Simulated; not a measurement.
**CO on Ca(100): change of the work function**

How does CO on the hollow site change the work function of Ca(100) as the layer fills?

Program: an electronic-structure code. Level of theory: plane-wave DFT, LDA, built-in PAW, in the first sound run; inputs show where later runs differ. Results are calculated unless marked as measured.

## (1) Set-up

The cell holds 4 atoms: 4 Ca. Cell: a = 3.946 Å, b = 3.946 Å, c = 26.370 Å, α = 90.0°, β = 90.0°, γ = 90.0°. Vacuum lies along c.

## (2) The clean slab

The bare slab comes first, as the zero from which every change is counted. The two lowest layers are held at bulk places and the upper ones relax. The dipole correction removes the false field that a one-sided slab makes across the periodic vacuum, so each face gets a flat vacuum level of its own.

Input file input.yaml:

```yaml
crystal:
  lattice:
    - [3.945655839, 0.0, 0.0]
    - [0.0, 3.945655839, 0.0]
    - [0.0, 0.0, 26.37]
  atoms:
    - { symbol: Ca, position: [0.5, 0.5, 0.3412969283] }
    - { symbol: Ca, position: [0.0, 0.0, 0.4470989761] }
    - { symbol: Ca, position: [0.5, 0.5, 0.5529010239] }
    - { symbol: Ca, position: [0.0, 0.0, 0.6587030717] }
kpoints:
  mp_grid: { grid: [8, 8, 1] }
hamiltonian:
  xc: lda
scf:
  occupations: { method: fermi_dirac, width: 0.1 }
  convergence: { dr2_threshold: 1.0e-08 }
efield:
  axis: 3
  dipole_correction: true
  ramp_position: 0.97
  ramp_width: 0.06
relax:
  f_tol: 0.02
  max_steps: 60
  constraints: [{ sites: [0, 1] }]
output:
  write_potential: true
  write_density: true
  volumetric_format: npy
```

Command:

```bash
dft run input.yaml --threads 4 --pin off --max-ram 12288MiB --backend cpu --events-out ev --progress --plain --runs-dir out
```

Numbers of over 12 decimals in the logs are rounded to 6 here.

Output:

```text
Engine: dft, aarch64-unknown-linux-gnu
Pseudopotentials: kind: paw
Pseudopotential: Ca, paw, valence charge 10, recommended cutoff 420 eV (normal), Ca.paw
Functional definition: SPW92
  exchange = slater_x
  correlation = pw_c
Crystal: 4 atoms, lattice volume = 410.533 Å³
Basis set: ecut = 420 eV, 8073 PW (Γ)
Bands: 24, of which v1, the nominal top of the filled ones, is band 20 counted from 1 (19 counted from 0)
Symmetry: 8 space group operations
k-points: 15 of 64
Non-local potential: Ca, projectors of the file, l = 0: 3, l = 1: 2, l = 2: 2
PAW form: soft (Blöchl's): semilocal exchange-correlation on the pseudo side does not see the compensation charge
PAW frozen core: Ca, regenerated for the run's functional, and the local potential with it (the file was generated under x = pbe(κ = 0.804, μ = 0.219515), c = pbe(β = 0.066725))
PAW one-centre angular grid: Ca, 110 points (default); XC on 64 Gauss nodes
Initial density: superposition of atomic densities (neutral atoms: chi_scale 0, normalization atom), corrected by the library's trained network
Initial wavefunctions: pseudopotential atomic-orbital guess
Functional: x = slater, c = lda
SCF iter   1: F=—  HF=-7089.328647 eV  |F-HF|=—  |Δ(HF+E_count)|=         —  Δρ=2.71e-3  dr2=2.31e-1  ethr=1.77e-3  p=0.000 e·Å  D=9.96e-16 V/Å  ΔV_dip=-0.00 eV  dr2_dipole=3.97e-9  V_vac-E_F(+/−)=2.82/2.82 eV  ⟨swp⟩=12.6  Hψ=4869  notcnv=0
efield: sawtooth ramp at fractional position 0.9700 (set: `efield.ramp_position`, or a place that a band, a saddle search or an elastic batch's reference lends), width 0.0600; the density the first Hamiltonian is built on has a dipole p = 0.000 e·Å; the dipole correction subtracts the counter field D = 9.96e-16 V/Å, which shifts the + side's vacuum level by -0.00 eV against the − side's; the planar-averaged density in the ramp window peaks in size at 1.9e-5 e/Å³
automatic band count: the SCF goes on with 28 bands, as 24 were too few: the levels above may hold too much charge
preconditioner: auto → LDOS  [metal: Δε(μ)=0.051 eV  Ē_g=2.230 eV  σ=0.100 eV  W_gap=0.13  n_scr=42 (ndim 8)  ℏωp=5.2 eV  f_vac=0.496  D(μ)=5.56/eV (n_scr^D=12)  β→1.0]
SCF iter   2: F=—  HF=-7089.319301 eV  |F-HF|=—  |Δ(HF+E_count)|=   9.35e-3  Δρ=9.01e-4  dr2=6.83e-3  ethr=5.76e-4  p=-0.000 e·Å  D=-5.38e-5 V/Å  ΔV_dip=0.00 eV  dr2_dipole=6.66e-9  V_vac-E_F(+/−)=2.93/2.93 eV  ⟨swp⟩=2.3  Hψ=601  notcnv=0
SCF iter   3: F=—  HF=-7089.318565 eV  |F-HF|=—  |Δ(HF+E_count)|=   7.36e-4  Δρ=5.05e-4  dr2=2.54e-3  ethr=1.71e-5  p=0.000 e·Å  D=2.10e-5 V/Å  ΔV_dip=-0.00 eV  dr2_dipole=7.20e-7  V_vac-E_F(+/−)=2.89/2.89 eV  ⟨swp⟩=2.1  Hψ=733  notcnv=0
SCF iter   4: F=—  HF=-7089.318175 eV  |F-HF|=—  |Δ(HF+E_count)|=   3.91e-4  Δρ=1.12e-4  dr2=2.54e-4  ethr=6.35e-6  p=0.000 e·Å  D=1.67e-5 V/Å  ΔV_dip=-0.00 eV  dr2_dipole=5.15e-8  V_vac-E_F(+/−)=2.89/2.89 eV  ⟨swp⟩=2.0  Hψ=510  notcnv=0
SCF iter   5: F=—  HF=-7089.318162 eV  |F-HF|=—  |Δ(HF+E_count)|=   1.26e-5  Δρ=2.78e-5  dr2=2.14e-5  ethr=6.36e-7  p=0.000 e·Å  D=8.66e-6 V/Å  ΔV_dip=-0.00 eV  dr2_dipole=1.16e-8  V_vac-E_F(+/−)=2.89/2.89 eV  ⟨swp⟩=1.3  Hψ=429  notcnv=0
SCF iter   6: F=—  HF=-7089.318168 eV  |F-HF|=—  |Δ(HF+E_count)|=   5.65e-6  Δρ=7.28e-6  dr2=4.39e-7  ethr=5.36e-8  p=0.000 e·Å  D=3.10e-6 V/Å  ΔV_dip=-0.00 eV  dr2_dipole=2.26e-9  V_vac-E_F(+/−)=2.89/2.89 eV  ⟨swp⟩=2.0  Hψ=502  notcnv=0
SCF iter   7: F=—  HF=-7089.318319 eV  |F-HF|=—  |Δ(HF+E_count)|=   1.51e-4  Δρ=1.81e-6  dr2=2.43e-8  ethr=1.10e-9  p=0.000 e·Å  D=4.14e-7 V/Å  ΔV_dip=-0.00 eV  dr2_dipole=8.36e-11  V_vac-E_F(+/−)=2.89/2.89 eV  ⟨swp⟩=3.0  Hψ=866  notcnv=0
SCF iter   8: F=-7089.318319 eV  HF=-7089.318319 eV  |F-HF|=6.11e-9  |Δ(HF+E_count)|=   2.45e-9  Δρ=8.41e-7  dr2=7.18e-9  ethr=2.50e-11  p=-0.000 e·Å  D=-1.99e-7 V/Å  ΔV_dip=0.00 eV  dr2_dipole=2.00e-12  V_vac-E_F(+/−)=2.89/2.89 eV  ⟨swp⟩=9.2  Hψ=2511  notcnv=0
SCF 1 converged in 8 iterations: F = -7089.318319 eV  dr2 = 7.18e-9
  greatest PAW one-centre occupation: 0.996 electrons in one spin orbital (limit 2), on the Ca atom at site 0 (counted from 0), in its partial waves of l = 0
relax step   1: F+E_penalty+E_count = -7089.31831866 eV  Δ(F+E_penalty+E_count) = +0.000e0 eV  max|allowed force component| = 2.900e-1 eV/Å  Δτ_max = 0.0000 Å  (8 SCF iters, accepted)
Bands: 28, of which v1, the nominal top of the filled ones, is band 20 counted from 1 (19 counted from 0)
Initial density: handed on by an earlier stage of this run
Initial wavefunctions: those handed on with the density
iter 1 solved again at ethr=4.85e-4 eV; its pass at ethr=3.10e-3 eV (dr2=1.94e-1 eV) is discarded
SCF iter   1: F=—  HF=-7089.374832 eV  |F-HF|=—  |Δ(HF+E_count)|=         —  Δρ=1.86e-3  dr2=2.02e-1  ethr=4.85e-4  p=-0.000 e·Å  D=-2.01e-7 V/Å  ΔV_dip=0.00 eV  dr2_dipole=5.84e-3  V_vac-E_F(+/−)=2.92/2.92 eV  ⟨swp⟩=1.1  Hψ=2002  notcnv=0
efield: sawtooth ramp at fractional position 0.9700 (set: `efield.ramp_position`, or a place that a band, a saddle search or an elastic batch's reference lends), width 0.0600; the density the first Hamiltonian is built on has a dipole p = -0.000 e·Å; the dipole correction subtracts the counter field D = -2.01e-7 V/Å, which shifts the + side's vacuum level by +0.00 eV against the − side's; the planar-averaged density in the ramp window peaks in size at 4.3e-7 e/Å³
preconditioner: auto → LDOS  [metal: Δε(μ)=0.058 eV  Ē_g=2.282 eV  σ=0.100 eV  W_gap=0.14  n_scr=42 (ndim 8)  ℏωp=5.2 eV  f_vac=0.509  D(μ)=5.00/eV (n_scr^D=12)  β→1.0]
SCF iter   2: F=—  HF=-7089.363242 eV  |F-HF|=—  |Δ(HF+E_count)|=   1.16e-2  Δρ=8.41e-4  dr2=1.87e-2  ethr=4.85e-4  p=0.014 e·Å  D=6.18e-3 V/Å  ΔV_dip=-0.16 eV  dr2_dipole=3.00e-3  V_vac-E_F(+/−)=2.72/2.89 eV  ⟨swp⟩=2.1  Hψ=510  notcnv=0
SCF iter   3: F=—  HF=-7089.361098 eV  |F-HF|=—  |Δ(HF+E_count)|=   2.14e-3  Δρ=3.60e-4  dr2=1.77e-3  ethr=4.67e-5  p=0.004 e·Å  D=1.95e-3 V/Å  ΔV_dip=-0.05 eV  dr2_dipole=3.01e-5  V_vac-E_F(+/−)=2.84/2.89 eV  ⟨swp⟩=2.0  Hψ=563  notcnv=0
SCF iter   4: F=—  HF=-7089.360938 eV  |F-HF|=—  |Δ(HF+E_count)|=   1.60e-4  Δρ=1.35e-4  dr2=1.49e-4  ethr=4.44e-6  p=0.003 e·Å  D=1.28e-3 V/Å  ΔV_dip=-0.03 eV  dr2_dipole=1.99e-8  V_vac-E_F(+/−)=2.86/2.90 eV  ⟨swp⟩=2.0  Hψ=603  notcnv=0
SCF iter   5: F=—  HF=-7089.360916 eV  |F-HF|=—  |Δ(HF+E_count)|=   2.26e-5  Δρ=2.56e-5  dr2=1.09e-5  ethr=3.73e-7  p=0.002 e·Å  D=7.64e-4 V/Å  ΔV_dip=-0.02 eV  dr2_dipole=2.11e-6  V_vac-E_F(+/−)=2.88/2.90 eV  ⟨swp⟩=2.0  Hψ=675  notcnv=0
[...]
SCF iter   4: F=—  HF=-7089.387452 eV  |F-HF|=—  |Δ(HF+E_count)|=   2.77e-4  Δρ=1.10e-4  dr2=1.47e-4  ethr=9.56e-7  p=0.005 e·Å  D=2.13e-3 V/Å  ΔV_dip=-0.06 eV  dr2_dipole=1.33e-9  V_vac-E_F(+/−)=2.85/2.90 eV  ⟨swp⟩=2.0  Hψ=713  notcnv=0
SCF iter   5: F=—  HF=-7089.387440 eV  |F-HF|=—  |Δ(HF+E_count)|=   1.17e-5  Δρ=3.50e-5  dr2=1.79e-5  ethr=7.34e-8  p=0.004 e·Å  D=1.62e-3 V/Å  ΔV_dip=-0.04 eV  dr2_dipole=2.09e-6  V_vac-E_F(+/−)=2.86/2.90 eV  ⟨swp⟩=2.1  Hψ=743  notcnv=0
SCF iter   6: F=—  HF=-7089.387598 eV  |F-HF|=—  |Δ(HF+E_count)|=   1.58e-4  Δρ=1.14e-5  dr2=6.35e-7  ethr=8.93e-9  p=0.003 e·Å  D=1.49e-3 V/Å  ΔV_dip=-0.04 eV  dr2_dipole=1.04e-8  V_vac-E_F(+/−)=2.87/2.91 eV  ⟨swp⟩=2.3  Hψ=766  notcnv=0
SCF iter   7: F=—  HF=-7089.387598 eV  |F-HF|=—  |Δ(HF+E_count)|=   5.81e-8  Δρ=1.87e-6  dr2=2.86e-8  ethr=3.17e-10  p=0.003 e·Å  D=1.48e-3 V/Å  ΔV_dip=-0.04 eV  dr2_dipole=3.64e-9  V_vac-E_F(+/−)=2.87/2.91 eV  ⟨swp⟩=2.3  Hψ=758  notcnv=0
SCF iter   8: F=-7089.387598 eV  HF=-7089.387598 eV  |F-HF|=8.96e-9  |Δ(HF+E_count)|=   1.77e-8  Δρ=1.12e-6  dr2=9.58e-9  ethr=4.99e-12  p=0.003 e·Å  D=1.49e-3 V/Å  ΔV_dip=-0.04 eV  dr2_dipole=1.47e-9  V_vac-E_F(+/−)=2.87/2.91 eV  ⟨swp⟩=9.0  Hψ=2516  notcnv=0
SCF 3 converged in 8 iterations: F = -7089.387598 eV  dr2 = 9.58e-9
relax step   3: F+E_penalty+E_count = -7089.38759827 eV  Δ(F+E_penalty+E_count) = -2.653e-2 eV  max|allowed force component| = 6.960e-2 eV/Å  Δτ_max = 0.1919 Å  (8 SCF iters, accepted)
[...]
relax step   4: F+E_penalty+E_count = -7089.40050646 eV  Δ(F+E_penalty+E_count) = -1.291e-2 eV  max|allowed force component| = 3.697e-2 eV/Å  Δτ_max = 0.1979 Å  (8 SCF iters, accepted)
SCF iter   1: F=—  HF=-7089.401258 eV  |F-HF|=—  |Δ(HF+E_count)|=         —  Δρ=3.25e-4  dr2=4.28e-3  ethr=1.81e-4  p=0.004 e·Å  D=1.60e-3 V/Å  ΔV_dip=-0.04 eV  dr2_dipole=3.52e-4  V_vac-E_F(+/−)=2.88/2.92 eV  ⟨swp⟩=3.9  Hψ=990  notcnv=0
efield: sawtooth ramp at fractional position 0.9700 (set: `efield.ramp_position`, or a place that a band, a saddle search or an elastic batch's reference lends), width 0.0600; the density the first Hamiltonian is built on has a dipole p = 0.004 e·Å; the dipole correction subtracts the counter field D = 1.60e-3 V/Å, which shifts the + side's vacuum level by -0.04 eV against the − side's; the planar-averaged density in the ramp window peaks in size at 3.4e-7 e/Å³
preconditioner: auto → LDOS  [metal: Δε(μ)=0.061 eV  Ē_g=2.314 eV  σ=0.100 eV  W_gap=0.15  n_scr=42 (ndim 8)  ℏωp=5.2 eV  f_vac=0.524  D(μ)=4.83/eV (n_scr^D=12)  β→1.0]
SCF iter   2: F=—  HF=-7089.401057 eV  |F-HF|=—  |Δ(HF+E_count)|=   2.01e-4  Δρ=1.79e-4  dr2=2.33e-3  ethr=1.07e-5  p=0.006 e·Å  D=2.71e-3 V/Å  ΔV_dip=-0.07 eV  dr2_dipole=1.18e-3  V_vac-E_F(+/−)=2.85/2.92 eV  ⟨swp⟩=1.7  Hψ=557  notcnv=0
SCF iter   3: F=—  HF=-7089.400968 eV  |F-HF|=—  |Δ(HF+E_count)|=   8.91e-5  Δρ=5.84e-5  dr2=2.76e-4  ethr=5.84e-6  p=0.005 e·Å  D=2.01e-3 V/Å  ΔV_dip=-0.05 eV  dr2_dipole=1.03e-4  V_vac-E_F(+/−)=2.86/2.92 eV  ⟨swp⟩=1.0  Hψ=420  notcnv=0
SCF iter   4: F=—  HF=-7089.400968 eV  |F-HF|=—  |Δ(HF+E_count)|=   9.57e-8  Δρ=6.22e-5  dr2=6.47e-5  ethr=6.91e-7  p=0.004 e·Å  D=1.78e-3 V/Å  ΔV_dip=-0.05 eV  dr2_dipole=1.22e-5  V_vac-E_F(+/−)=2.87/2.91 eV  ⟨swp⟩=2.0  Hψ=465  notcnv=0
SCF iter   5: F=—  HF=-7089.400961 eV  |F-HF|=—  |Δ(HF+E_count)|=   7.10e-6  Δρ=1.85e-5  dr2=1.37e-5  ethr=1.62e-7  p=0.004 e·Å  D=1.75e-3 V/Å  ΔV_dip=-0.05 eV  dr2_dipole=4.47e-6  V_vac-E_F(+/−)=2.87/2.92 eV  ⟨swp⟩=2.0  Hψ=448  notcnv=0
SCF iter   6: F=—  HF=-7089.400961 eV  |F-HF|=—  |Δ(HF+E_count)|=   2.07e-7  Δρ=5.22e-6  dr2=4.01e-7  ethr=3.43e-8  p=0.004 e·Å  D=1.75e-3 V/Å  ΔV_dip=-0.05 eV  dr2_dipole=9.60e-8  V_vac-E_F(+/−)=2.87/2.92 eV  ⟨swp⟩=1.0  Hψ=420  notcnv=0
SCF iter   7: F=—  HF=-7089.401120 eV  |F-HF|=—  |Δ(HF+E_count)|=   1.59e-4  Δρ=9.35e-7  dr2=1.76e-8  ethr=1.00e-9  p=0.004 e·Å  D=1.75e-3 V/Å  ΔV_dip=-0.05 eV  dr2_dipole=5.00e-9  V_vac-E_F(+/−)=2.87/2.92 eV  ⟨swp⟩=2.1  Hψ=663  notcnv=0
SCF iter   8: F=-7089.401120 eV  HF=-7089.401120 eV  |F-HF|=2.43e-9  |Δ(HF+E_count)|=  3.90e-10  Δρ=2.27e-7  dr2=2.18e-9  ethr=2.50e-11  p=0.004 e·Å  D=1.75e-3 V/Å  ΔV_dip=-0.05 eV  dr2_dipole=7.22e-10  V_vac-E_F(+/−)=2.87/2.92 eV  ⟨swp⟩=8.4  Hψ=2406  notcnv=0
SCF 5 converged in 8 iterations: F = -7089.401120 eV  dr2 = 2.18e-9
relax step   5: F+E_penalty+E_count = -7089.40111969 eV  Δ(F+E_penalty+E_count) = -6.132e-4 eV  max|allowed force component| = 2.837e-3 eV/Å  Δτ_max = 0.0327 Å  (8 SCF iters, accepted)
NSCF: frozen V_eff on 15 k-points
the band table was solved once a step of the walk had ended and its energy, with any forces and stress, was formed, with the checks that follow a solve (2245 applications of the Hamiltonian). They found nothing against the state; the energy, forces and stress were not computed again (output.eigenvalues in the input reference)
WARN: The output density's exchange-correlation potential varies sharply where the density is thin. Do not read a vacuum level from v_tot or v_xc, or from such a field of the output density. On a cell that repeats whose density bears no net charge and no dipole along the vacuum's axis use v_es (v_loc + v_h of the components); under efield.dipole_correction with no amplitude use v_es + v_field, which holds any externa [...]
SCF converged after 8 iterations
Free energy (F): -7089.401120 eV
Harris-Foulkes:  -7089.401120 eV  (|F-HF|=2.43e-9)
Internal energy: -7089.237330 eV  (E = F + TS)
E sigma→0 (E₀):  -7089.319225 eV
Entropy (-TS):   -0.163790 eV (-40.948 meV/atom)
Fermi energy:    0.345440 eV
Dipole field:    D = 0.001772 V/Å  (p = 0.004020 e·Å, saw-weighted, corrected)
Work function:   Φ+ = 2.8691 eV   Φ− = 2.9159 eV
Levels:          The Fermi level and band energies are counted from a zero that moves with the ramp; work functions are not
--- Per-component energies (eV) ---
  E_band       = -884.571205
  E_kinetic    = 1098.971146
  E_local      = -18962.528264  (includes V_loc(G=0)·N_el)
  E_nonlocal   = 268.684390
  E_hartree    = 8821.995761
  E_xc         = -533.326743
  E_vxc        = -670.126670  (∫ρ·V_xc dr)
  E_paw        = -3264.591204  (= ΣΔE_a)
  E_vpaw       = -263.579031  (= ΣTr[D̂ρ^β])
  E_aug_tail   = -0.000020  (compensation charges beyond the density's cutoff)
  E_efield     = 0.000004  (sawtooth field / dipole correction)
  E_vefield    = 0.016053  (∫n·V_field dr)
  E_ewald      = 5480.424937
  E_core_change = 1.132663  (= ΣΔE_core)
  E_smearing   = -0.163790  (= −TS)
  E_closure    = -0.000000  (closes the sum)
  Σ components = -7089.401120   (vs F -7089.401120, Δ=0.00e0)
--- Forces (eV/Å), atoms counted from 1 ---
  atom   1  Ca     0.00000000     0.00000000     0.29847169
  atom   2  Ca    -0.00000000     0.00000000    -0.29455910
  atom   3  Ca    -0.00000000     0.00000000    -0.00105705
  atom   4  Ca     0.00000000     0.00000000    -0.00283709
  max |Σ_I F_I| component: 1.84e-5 eV/Å
--- Band table (eV; the first three rows and the last of 15) ---
  k-point 0: bands = [... 16 lower, -3.5149, -2.7763, -1.7118, -0.5827, 0.7529, 0.8298, 0.9079, 1.0777, ... 4 higher]
  k-point 1: bands = [... 16 lower, -3.3418, -2.6126, -1.5577, -0.4449, 0.7400, 0.8986, 0.9864, 1.0672, ... 4 higher]
  k-point 2: bands = [... 16 lower, -2.8410, -2.1449, -1.1302, -0.0711, 0.5072, 0.8818, 1.0563, 1.1997, ... 4 higher]
  k-point 14: bands = [... 16 lower, -0.0759, -0.0650, 0.3885, 0.4099, 0.8095, 0.8095, 0.8685, 0.8685, ... 4 higher]
--- Relaxed structure (5 steps of the walk, 5 accepted, 0 SCFs on fresh bases) ---
  F+E_penalty+E_count = -7089.40111969 eV   max|allowed force component| = 2.837e-3 eV/Å
  atoms:
    - { symbol: Ca, position: [0.5, 0.5, 0.3412969283] }
    - { symbol: Ca, position: [0.0, 0.0, 0.447099] }
    - { symbol: Ca, position: [0.5, 0.5, 0.541928] }
    - { symbol: Ca, position: [0, 0.0, 0.635331] }
```

Wall time 16 s (4 threads of Arm Neoverse V2, shared host); peak memory 0.6 GiB; 63 s of CPU time.

Step by step:

```
step  energy less that of the first step (eV)  largest force component (eV/Å)
   1                                   0.0000                          0.2900
   2                                  -0.0428                          0.2051
   3                                  -0.0693                          0.0696
   4                                  -0.0822                          0.0370
   5                                  -0.0828                          0.0028
```

Forces are held to the 8 operations that the run works with; a distortion that breaks them can't arise in this run.

The atoms that moved most (Å):

```
atom     dx     dy      dz  length
 Ca4  0.000  0.000  -0.616   0.616
 Ca3  0.000  0.000  -0.289   0.289
```

Final coordinates:

```cif
data_structure
_symmetry_space_group_name_H-M 'P 1'
_symmetry_Int_Tables_number 1
_cell_length_a 3.9457
_cell_length_b 3.9457
_cell_length_c 26.3700
_cell_angle_alpha 90.000
_cell_angle_beta 90.000
_cell_angle_gamma 90.000
_cell_volume 410.53
loop_
_atom_site_label
_atom_site_type_symbol
_atom_site_fract_x
_atom_site_fract_y
_atom_site_fract_z
_atom_site_occupancy
Ca1 Ca 0.50000 0.50000 0.34130 1
Ca2 Ca 0.00000 0.00000 0.44710 1
Ca3 Ca 0.50000 0.50000 0.54193 1
Ca4 Ca 0.00000 0.00000 0.63533 1
```

Numbers from this step:

* energy at zero smearing: -7089.3192 eV
* work function, upper face: 2.869 eV
* work function, lower face: 2.916 eV
* dipole along the normal: 0.004020 e·Å
* step between the vacuum levels: -0.04672 eV

Running mean over 2.79 Å of the planar mean; the ramp of the sawtooth is left out. Table of electron's electrostatic potential energy less the Fermi level by z:

z (Å), electron's electrostatic potential energy less the Fermi level (eV) and a bar from the least value:
```
      3.5       2.91 ##############################
      4.0       2.91 ##############################
      4.5       2.90 ##############################
      5.0       2.88 ##############################
      5.5       2.82 ##############################
      6.0       2.68 #############################
      6.5       2.35 ###########################
      7.0       1.61 ########################
      7.5       0.06 #################
      8.0      -1.70 #########
      8.5      -2.64 #####
      9.0      -2.86 ####
      9.5      -2.81 ####
     10.0      -2.70 #####
     10.5      -2.61 #####
     11.0      -2.57 #####
     11.5      -2.62 #####
     12.0      -2.79 ####
     12.5      -3.22 ##
     13.0      -3.59 #
     13.5      -3.28 ##
     14.0      -2.85 ####
     14.5      -2.84 ####
     15.0      -3.30 ##
     15.5      -3.76 
     16.0      -3.51 #
     16.5      -3.08 ###
     17.0      -2.82 ####
     17.5      -2.25 #######
     18.0      -0.86 #############
     18.5       0.92 #####################
     19.0       2.04 ##########################
     19.5       2.51 ############################
     20.0       2.72 #############################
     20.5       2.81 ##############################
     21.0       2.85 ##############################
     21.5       2.86 ##############################
     22.0       2.87 ##############################
     22.5       2.87 ##############################
     23.0       2.87 ##############################
```

The relaxation took 5 steps and lowered the energy by 0.083 eV; the largest force on the free atoms ends at 0.0028 eV/Å.

The work function of the upper face is 2.87 eV.

[end of part 1 of 6]

[Logs are printed without paths, hosts, clocks, repeated set-up lines and the standing remarks that a program may print on its own settings, such as how far it seeks lower states.]

[Hosts, paths, dates, database ids (printed as entryN), source tags and the programs' standing remarks are cut or masked in the printed files.]

[Maps of the electrostatic potential energy from the program leave out the sawtooth potential of an applied field or a dipole correction, so their vacuum need not be flat; planar profiles and work functions include it.]
